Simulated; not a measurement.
# Amorphous Si2O: valence band and core levels, part 2 of 8

Aim: make a small model of amorphous Si2O and see how disorder spreads its core levels and valence spectrum.

DFT, PBE, plane-wave PAW, scalar-relativistic; PAW set soft_1.

So far: Set-up; Relaxing the atoms.

### Step 3. Dynamics at 3200 K

A short run with the thermostat set to 3200 K, starting from rest and too brief to equilibrate, lets the random network rearrange; the cutoff and mesh are cut down, since only a plausible structure is wanted. It starts from the last accepted geometry of the run before, which hadn't met its force target.

Contents of input.yaml:

```yaml
crystal:
  lattice:
    - [8.6787297957, 0.0, 0.0]
    - [0.0, 8.6787297957, 0.0]
    - [0.0, 0.0, 8.6787297957]
  atoms:
    - { symbol: Si, position: [0.7256684, 0.7845352, 0.48288656] }
    - { symbol: Si, position: [0.24606642, -0.16580721, 0.54348529] }
    - { symbol: Si, position: [0.35766271, -0.05847918, 0.05048377] }
    - { symbol: Si, position: [1.09589551, 0.57231647, 0.3453336] }
    - { symbol: Si, position: [0.78589945, 0.4479606, 0.40033992] }
    - { symbol: Si, position: [0.77879311, 0.1276098, 0.5002096] }
    - { symbol: Si, position: [0.77023126, 0.95989519, 0.2677068] }
    - { symbol: Si, position: [0.88257339, 0.94794252, -0.06570455] }
    - { symbol: Si, position: [0.72673296, 0.4902419, 0.11107685] }
    - { symbol: Si, position: [0.75404064, 0.39691396, 0.84707258] }
    - { symbol: Si, position: [0.13930495, 0.30418414, 0.89291027] }
    - { symbol: Si, position: [0.40497366, 0.57777729, 0.21555919] }
    - { symbol: Si, position: [0.22298113, 0.6970058, 0.80614009] }
    - { symbol: Si, position: [0.91583125, 0.94139271, 0.65254042] }
    - { symbol: Si, position: [0.62717023, 0.91374892, 0.98356905] }
    - { symbol: Si, position: [0.01970427, -0.04275591, 0.17080138] }
    - { symbol: Si, position: [0.31506707, 0.32454507, 0.32559315] }
    - { symbol: Si, position: [0.51805968, 0.88768151, 0.62729733] }
    - { symbol: Si, position: [0.21595395, 0.16347162, 0.11950101] }
    - { symbol: Si, position: [0.3659297, 0.45994991, 0.8362468] }
    - { symbol: Si, position: [0.19401468, 0.5251424, 1.05460248] }
    - { symbol: Si, position: [-0.0334413, 0.6500124, 0.67215573] }
    - { symbol: Si, position: [0.52132859, 0.15982085, 0.59678261] }
    - { symbol: Si, position: [0.24870621, 0.80512416, 0.270078] }
    - { symbol: O, position: [0.55436004, 0.42862759, 0.85102177] }
    - { symbol: O, position: [0.58073279, 0.61253825, 0.13568045] }
    - { symbol: O, position: [0.16925265, 0.4117568, 0.4213536] }
    - { symbol: O, position: [0.2602178, 0.8677014, 0.89764242] }
    - { symbol: O, position: [-0.14333607, 0.31034668, 0.50465438] }
    - { symbol: O, position: [0.39570099, 0.22389901, 0.46577035] }
    - { symbol: O, position: [0.69038686, 0.58963871, 0.48143128] }
    - { symbol: O, position: [0.57011788, 0.83457985, 0.80676841] }
    - { symbol: O, position: [0.91021523, 0.53864115, 0.28176439] }
    - { symbol: O, position: [0.68845697, 0.367236, 0.25593112] }
    - { symbol: O, position: [0.83602441, 0.55630733, 0.77121493] }
    - { symbol: O, position: [0.10120801, 0.95760868, 0.58226274] }
kpoints:
  mp_grid: { grid: [1, 1, 1] }
scf:
  occupations: { method: fermi_dirac, width: 0.1 }
  n_extra_bands: 24
hamiltonian:
  xc: pbe
  pseudopotentials: { kind: paw, paw: { folder: soft_1 } }
output:
  forces: true
basis:
  ecutwfc: 320
md:
  timestep: 1.5
  n_steps: 495
  ensemble: nvt_langevin
  temperature: 3200
  seed: 1
```

Started as:

```sh
dft run input.yaml --threads 8 --pin off --max-ram 23552MiB --backend cpu --events-out ev --progress --plain --runs-dir out
```

Numbers of over 12 decimals in the logs are rounded to 6 here.

The program printed:

```text
Warning: md: disabling space-group detection — thermal motion breaks the input geometry's symmetry, so no spatial operation reduces the k-mesh or symmetrises the density; time reversal is kept, so that k and −k are solved as one point where they differ and the mesh holds both, and exact exchange and, on two spinor components, a DFT+U term hold to it where the run has them: on two components no moment then forms, and  [...]
[...]
Crystal: 36 atoms, lattice volume = 653.685 Å³
Basis set: ecut = 320 eV, 8409 PW (Γ), exchange–correlation on 108×108×108 points (8 copies of the dense FFT grid, shifted against one another)
Bands: 108, of which v1, the nominal top of the filled ones, is band 84 counted from 1 (83 counted from 0)
Symmetry: 1 space group operations
k-points: 1
[...]
SCF iter   1: F=—  HF=-22079.426503 eV  |F-HF|=—  |Δ(HF+E_count)|=         —  Δρ=5.35e-2  dr2=6.48e1  ethr=3.10e-3  ⟨swp⟩=11.0  Hψ=674  notcnv=0  defer=2
[...]
SCF iter  15: F=-22065.964939 eV  HF=-22065.964939 eV  |F-HF|=5.79e-9  |Δ(HF+E_count)|=   8.32e-9  Δρ=1.26e-6  dr2=1.42e-8  ethr=2.14e-11  ⟨swp⟩=4.0  Hψ=366  notcnv=0
SCF 1 converged in 15 iterations: F = -22065.964939 eV  dr2 = 1.42e-8
[...]
md step     0: t =     0.00 fs  T =     0.0 K  F+E_penalty+E_count = -22065.96493862 eV  E_kin = 0.000000 eV  (15 SCF iters)
[...]
SCF iter   8: F=-22065.963488 eV  HF=-22065.963488 eV  |F-HF|=6.82e-9  |Δ(HF+E_count)|=   4.93e-9  Δρ=9.46e-7  dr2=1.02e-8  ethr=2.14e-11  ⟨swp⟩=4.0  Hψ=348  notcnv=0
SCF 2 converged in 8 iterations: F = -22065.963488 eV  dr2 = 1.02e-8
md step     1: t =     1.50 fs  T =    92.3 K  F+E_penalty+E_count = -22065.96348770 eV  E_kin = 0.429641 eV  (8 SCF iters)
[...]
SCF iter   9: F=-22065.946975 eV  HF=-22065.946975 eV  |F-HF|=6.30e-9  |Δ(HF+E_count)|=   1.94e-9  Δρ=9.62e-7  dr2=9.89e-9  ethr=2.14e-11  ⟨swp⟩=4.0  Hψ=354  notcnv=0
SCF 3 converged in 9 iterations: F = -22065.946975 eV  dr2 = 9.89e-9
md step     2: t =     3.00 fs  T =   205.4 K  F+E_penalty+E_count = -22065.94697451 eV  E_kin = 0.955801 eV  (9 SCF iters)
[... from here on, the SCF cycles and remarks between the steps are left out ...]
md step     3: t =     4.50 fs  T =   263.7 K  F+E_penalty+E_count = -22065.90123950 eV  E_kin = 1.227221 eV  (9 SCF iters)
md step     4: t =     6.00 fs  T =   323.7 K  F+E_penalty+E_count = -22065.83099130 eV  E_kin = 1.506095 eV  (9 SCF iters)
md step     5: t =     7.50 fs  T =   490.6 K  F+E_penalty+E_count = -22065.74069147 eV  E_kin = 2.282768 eV  (8 SCF iters)
md step     6: t =     9.00 fs  T =   513.5 K  F+E_penalty+E_count = -22065.62683343 eV  E_kin = 2.389663 eV  (7 SCF iters)
md step     7: t =    10.50 fs  T =   567.1 K  F+E_penalty+E_count = -22065.50214001 eV  E_kin = 2.638918 eV  (7 SCF iters)
md step     8: t =    12.00 fs  T =   615.7 K  F+E_penalty+E_count = -22065.36147041 eV  E_kin = 2.865166 eV  (7 SCF iters)
md step     9: t =    13.50 fs  T =   702.1 K  F+E_penalty+E_count = -22065.21787557 eV  E_kin = 3.267047 eV  (8 SCF iters)
md step    10: t =    15.00 fs  T =   749.2 K  F+E_penalty+E_count = -22065.09325972 eV  E_kin = 3.486318 eV  (9 SCF iters)
md step    11: t =    16.50 fs  T =   818.5 K  F+E_penalty+E_count = -22064.96643324 eV  E_kin = 3.808609 eV  (7 SCF iters)
md step    12: t =    18.00 fs  T =   901.4 K  F+E_penalty+E_count = -22064.80193840 eV  E_kin = 4.194389 eV  (7 SCF iters)
md step    13: t =    19.50 fs  T =   923.8 K  F+E_penalty+E_count = -22064.59913272 eV  E_kin = 4.298553 eV  (7 SCF iters)
md step    14: t =    21.00 fs  T =   963.0 K  F+E_penalty+E_count = -22064.37201485 eV  E_kin = 4.481361 eV  (7 SCF iters)
md step    15: t =    22.50 fs  T =  1056.0 K  F+E_penalty+E_count = -22064.12208377 eV  E_kin = 4.913761 eV  (7 SCF iters)
md step    16: t =    24.00 fs  T =  1013.3 K  F+E_penalty+E_count = -22063.86129591 eV  E_kin = 4.715372 eV  (6 SCF iters)
md step    17: t =    25.50 fs  T =  1108.2 K  F+E_penalty+E_count = -22063.62212270 eV  E_kin = 5.156999 eV  (7 SCF iters)
md step    18: t =    27.00 fs  T =  1127.3 K  F+E_penalty+E_count = -22063.41994423 eV  E_kin = 5.245677 eV  (7 SCF iters)
md step    19: t =    28.50 fs  T =  1145.7 K  F+E_penalty+E_count = -22063.25871717 eV  E_kin = 5.331171 eV  (7 SCF iters)
md step    20: t =    30.00 fs  T =  1145.6 K  F+E_penalty+E_count = -22063.11461789 eV  E_kin = 5.331010 eV  (8 SCF iters)
md step    21: t =    31.50 fs  T =  1162.8 K  F+E_penalty+E_count = -22062.96742015 eV  E_kin = 5.410836 eV  (7 SCF iters)
md step    22: t =    33.00 fs  T =  1227.1 K  F+E_penalty+E_count = -22062.79039774 eV  E_kin = 5.710262 eV  (7 SCF iters)
md step    23: t =    34.50 fs  T =  1240.3 K  F+E_penalty+E_count = -22062.59475072 eV  E_kin = 5.771651 eV  (7 SCF iters)
md step    24: t =    36.00 fs  T =  1234.4 K  F+E_penalty+E_count = -22062.39838773 eV  E_kin = 5.744267 eV  (7 SCF iters)
md step    25: t =    37.50 fs  T =  1265.2 K  F+E_penalty+E_count = -22062.21870079 eV  E_kin = 5.887576 eV  (7 SCF iters)
md step    26: t =    39.00 fs  T =  1290.3 K  F+E_penalty+E_count = -22062.10227066 eV  E_kin = 6.004110 eV  (7 SCF iters)
md step    27: t =    40.50 fs  T =  1429.2 K  F+E_penalty+E_count = -22062.03457738 eV  E_kin = 6.650595 eV  (7 SCF iters)
md step    28: t =    42.00 fs  T =  1444.1 K  F+E_penalty+E_count = -22061.97026972 eV  E_kin = 6.720086 eV  (8 SCF iters)
md step    29: t =    43.50 fs  T =  1506.8 K  F+E_penalty+E_count = -22061.87464078 eV  E_kin = 7.011718 eV  (7 SCF iters)
md step    30: t =    45.00 fs  T =  1533.5 K  F+E_penalty+E_count = -22061.74471675 eV  E_kin = 7.135752 eV  (10 SCF iters)
md step    31: t =    46.50 fs  T =  1508.7 K  F+E_penalty+E_count = -22061.60122760 eV  E_kin = 7.020627 eV  (8 SCF iters)
md step    32: t =    48.00 fs  T =  1581.9 K  F+E_penalty+E_count = -22061.47813200 eV  E_kin = 7.360947 eV  (7 SCF iters)
md step    33: t =    49.50 fs  T =  1721.2 K  F+E_penalty+E_count = -22061.36504013 eV  E_kin = 8.009230 eV  (7 SCF iters)
md step    34: t =    51.00 fs  T =  1662.4 K  F+E_penalty+E_count = -22061.19938488 eV  E_kin = 7.735954 eV  (8 SCF iters)
md step    35: t =    52.50 fs  T =  1592.0 K  F+E_penalty+E_count = -22061.02102237 eV  E_kin = 7.408157 eV  (7 SCF iters)
md step    36: t =    54.00 fs  T =  1615.0 K  F+E_penalty+E_count = -22060.88570199 eV  E_kin = 7.514945 eV  (8 SCF iters)
md step    37: t =    55.50 fs  T =  1762.6 K  F+E_penalty+E_count = -22060.78318565 eV  E_kin = 8.201872 eV  (8 SCF iters)
md step    38: t =    57.00 fs  T =  1932.1 K  F+E_penalty+E_count = -22060.68361834 eV  E_kin = 8.990804 eV  (8 SCF iters)
md step    39: t =    58.50 fs  T =  2016.3 K  F+E_penalty+E_count = -22060.54685251 eV  E_kin = 9.382420 eV  (7 SCF iters)
[...]
md step    60: t =    90.00 fs  T =  1486.8 K  F+E_penalty+E_count = -22056.20156790 eV  E_kin = 6.918825 eV  (8 SCF iters)
md step    61: t =    91.50 fs  T =  1538.4 K  F+E_penalty+E_count = -22056.45639011 eV  E_kin = 7.158585 eV  (6 SCF iters)
md step    62: t =    93.00 fs  T =  1672.9 K  F+E_penalty+E_count = -22056.76860598 eV  E_kin = 7.784778 eV  (7 SCF iters)
md step    63: t =    94.50 fs  T =  1705.8 K  F+E_penalty+E_count = -22056.99480952 eV  E_kin = 7.937608 eV  (7 SCF iters)
md step    64: t =    96.00 fs  T =  1887.7 K  F+E_penalty+E_count = -22057.07055192 eV  E_kin = 8.783953 eV  (7 SCF iters)
md step    65: t =    97.50 fs  T =  1969.6 K  F+E_penalty+E_count = -22056.98173333 eV  E_kin = 9.165038 eV  (7 SCF iters)
md step    66: t =    99.00 fs  T =  1922.4 K  F+E_penalty+E_count = -22056.73826098 eV  E_kin = 8.945750 eV  (7 SCF iters)
md step    67: t =   100.50 fs  T =  1905.0 K  F+E_penalty+E_count = -22056.37846171 eV  E_kin = 8.864717 eV  (6 SCF iters)
md step    68: t =   102.00 fs  T =  1766.7 K  F+E_penalty+E_count = -22056.01830021 eV  E_kin = 8.220873 eV  (7 SCF iters)
md step    69: t =   103.50 fs  T =  1805.1 K  F+E_penalty+E_count = -22055.68652838 eV  E_kin = 8.399785 eV  (6 SCF iters)
md step    70: t =   105.00 fs  T =  1817.0 K  F+E_penalty+E_count = -22055.41110303 eV  E_kin = 8.455325 eV  (8 SCF iters)
SCF iter   1: F=—  HF=-22055.244576 eV  |F-HF|=—  |Δ(HF+E_count)|=         —  Δρ=5.37e-4  dr2=1.31e-3  ethr=7.06e-6  ⟨swp⟩=4.0  Hψ=319  notcnv=0  defer=4
[...]
SCF iter   6: F=-22055.244444 eV  HF=-22055.244444 eV  |F-HF|=6.11e-9  |Δ(HF+E_count)|=   2.05e-8  Δρ=2.20e-6  dr2=2.99e-8  ethr=2.14e-11  ⟨swp⟩=5.0  Hψ=437  notcnv=0
SCF 72 converged in 6 iterations: F = -22055.244444 eV  dr2 = 2.99e-8
md step    71: t =   106.50 fs  T =  1925.7 K  F+E_penalty+E_count = -22055.24444389 eV  E_kin = 8.960781 eV  (6 SCF iters)
SCF iter   1: F=—  HF=-22055.128167 eV  |F-HF|=—  |Δ(HF+E_count)|=         —  Δρ=5.32e-4  dr2=1.28e-3  ethr=7.82e-6  ⟨swp⟩=4.0  Hψ=340  notcnv=0  defer=4
[...]
SCF iter   6: F=-22055.128053 eV  HF=-22055.128053 eV  |F-HF|=2.97e-9  |Δ(HF+E_count)|=   1.21e-8  Δρ=1.56e-6  dr2=1.81e-8  ethr=2.14e-11  ⟨swp⟩=5.0  Hψ=421  notcnv=0
SCF 73 converged in 6 iterations: F = -22055.128053 eV  dr2 = 1.81e-8
[...]
```

Elapsed: 6.6 min, on 8 threads of Arm Neoverse V2, shared host; peak memory 0.64 GiB.

In the SCF lines HF is the Harris–Foulkes energy and dr2 the Hartree energy of the density residual, in eV; the loop may stop once dr2 is under the threshold and the program's other checks hold. Hψ counts applications of the Hamiltonian.

Rows from the run:

```
time (fs)  T (K)  potential (meV/atom)
      0.0      0                   0.0
     49.5   1721                 127.8
     99.0   1922                 256.3
    148.5   2293                 328.4
    198.0   2563                 360.6
    247.5   2782                 376.9
    297.0   2620                 445.0
    346.5   3003                 439.8
    396.0   3196                 436.0
    445.5   3726                 492.1
    495.0   3483                 495.5
    544.5   2715                 497.9
    594.0   2772                 410.7
    643.5   3876                 376.4
    693.0   3885                 422.8
    742.5   3000                 415.1
```

Mean square displacement at the end: Si 4.4 Å², O 9.2 Å².

Positions (Å) and forces (eV/Å) at 742.5 fs:

```xyz
36
Lattice="8.679 0.000 0.000 0.000 8.679 0.000 0.000 0.000 8.679" Properties=species:S:1:pos:R:3:forces:R:3 pbc="T T T"
Si    7.769    8.038    4.334   -0.066    0.707    0.083
Si    1.445    1.406    6.318    1.338    0.984    0.290
Si    2.639    1.392    0.245    1.324   -0.546   -0.695
Si    9.488    6.871    5.370    0.004   -0.840   -0.388
Si    7.449    2.436    1.469   -1.812   -0.488    0.326
Si    4.476    0.909    1.917    1.454   -0.517   -0.072
Si    5.457    7.790    3.305   -1.012   -0.473    0.029
Si    6.032    7.896   -1.527    1.132    0.833   -1.768
Si    2.647    6.296    0.052    0.628    0.587    0.725
Si    6.778    4.582    7.276    4.604   -2.740    2.864
Si    2.344    3.583    8.511   -1.044   -0.009    0.838
Si    4.085    5.397    2.859    0.195   -0.439    0.527
Si    0.261    6.563    9.690    1.275    2.047   -1.081
Si    6.952   10.108    6.582    1.741   -7.585    0.357
Si    4.297    8.494    8.227   -3.226   -0.703    2.690
Si    1.213    1.133    2.062   -0.984   -2.105    0.297
Si    2.612    3.544    4.160   -0.134   -1.104    0.218
Si    4.270    7.545    5.409   -0.718    0.041   -0.572
Si   -0.744    1.843    3.767    2.292    0.072   -0.348
Si    3.533    4.731    6.874    2.849    3.306   -0.052
Si    0.305    3.970   10.285    1.162    1.811   -0.914
Si   -0.511    7.105    7.264    0.920   -1.905    0.165
Si    4.749    1.265    4.512   -4.389   -1.430   -1.679
Si    1.826    8.694    4.550    1.779    0.483   -1.571
O     5.370    4.774    6.783   -5.834    0.877   -0.207
O     3.141    5.173    1.528    0.101    1.421   -1.915
O     3.174    3.638    5.774   -1.361   -2.214   -1.774
O     0.484    8.304   10.290   -0.555   -2.134   -0.355
O    -2.740    1.787    1.589   -0.424    0.184   -0.386
O     1.006    2.626    4.290    0.141    0.822    1.694
O     6.882    4.577    0.710    0.961   -0.937   -3.285
O     3.523    5.993    5.629    0.309    1.608    0.572
O     6.219    1.484    5.047    2.645    1.888    0.241
O     6.892    2.865   -1.853    0.206    8.501    2.633
O     8.047    5.326    6.390   -1.977    0.132    2.884
O     0.169    9.894    7.242   -3.520   -0.135   -0.370
```

From the last frames. Pair distribution g(r) against r; read off at these points:

```
r (Å)  Si–Si   Si–O    O–O
 0.04      0      0      0
 0.19      0      0      0
 0.34      0      0      0
 0.49      0      0      0
 0.71      0      0      0
 0.86      0      0      0
 1.01      0      0      0
 1.16      0      0      0
 1.31      0      0      0
 1.46      0  0.844      0
 1.61      0   2.89      0
 1.76      0   3.00      0
 1.99      0   1.07      0
 2.14  0.329  0.461      0
 2.29   2.70  0.345  0.920
 2.44   1.17  0.507   1.62
 2.59   1.98  0.180  0.899
 2.74   1.57  0.482   2.41
 2.89  0.325   1.01   1.16
 3.11   1.09  0.808   1.86
 3.26   1.64   1.64  0.339
 3.41  0.439   1.16  0.931
 3.56   1.11  0.830  0.569
 3.71   1.29   1.29   1.40
 3.86   1.01  0.222  0.888
 4.01   1.16   1.23   1.50
 4.24  0.939   1.09  0.872
 4.31   1.51  0.923   1.42
 4.39   1.02   1.11   1.13
 4.54  0.833   1.08   1.05
 4.69  0.918   1.00  0.986
 4.76   1.30  0.823  0.159
 4.84  0.926  0.849  0.154
 4.99   1.00  0.762   1.06
 5.14  0.992   1.12  0.456
 5.29   1.11  0.926   1.21
 5.51  0.961   1.15  0.594
 5.66  0.864   1.15  0.413
 5.81  0.838  0.873  0.677
 5.96   1.13  0.991   1.12
```

Beyond half the shortest lattice vector, 4.3 Å, g(r) counts periodic images.

A gap read on the k-mesh alone can miss the band edges.

Numbers from this step:

```yaml
free_energy: -22051.0213 eV
energy_at_zero_smearing: -22050.8385 eV
smearing_term_ts: 0.3657 eV
fermi_energy: 5.075 eV
symmetry_operations: 1
gap_on_the_k_mesh: 0.2122 eV
```

(Part 2 of 8 ends here.)

[Logs are printed without paths, hosts, clocks, repeated set-up lines and the standing remarks that a program may print on its own settings, such as how far it seeks lower states.]

[Hosts, paths, dates, database ids (printed as entryN), source tags and the programs' standing remarks are cut or masked in the printed files.]

[Maps of the electrostatic potential energy from the program leave out the sawtooth potential of an applied field or a dipole correction, so their vacuum need not be flat; work functions include it.]
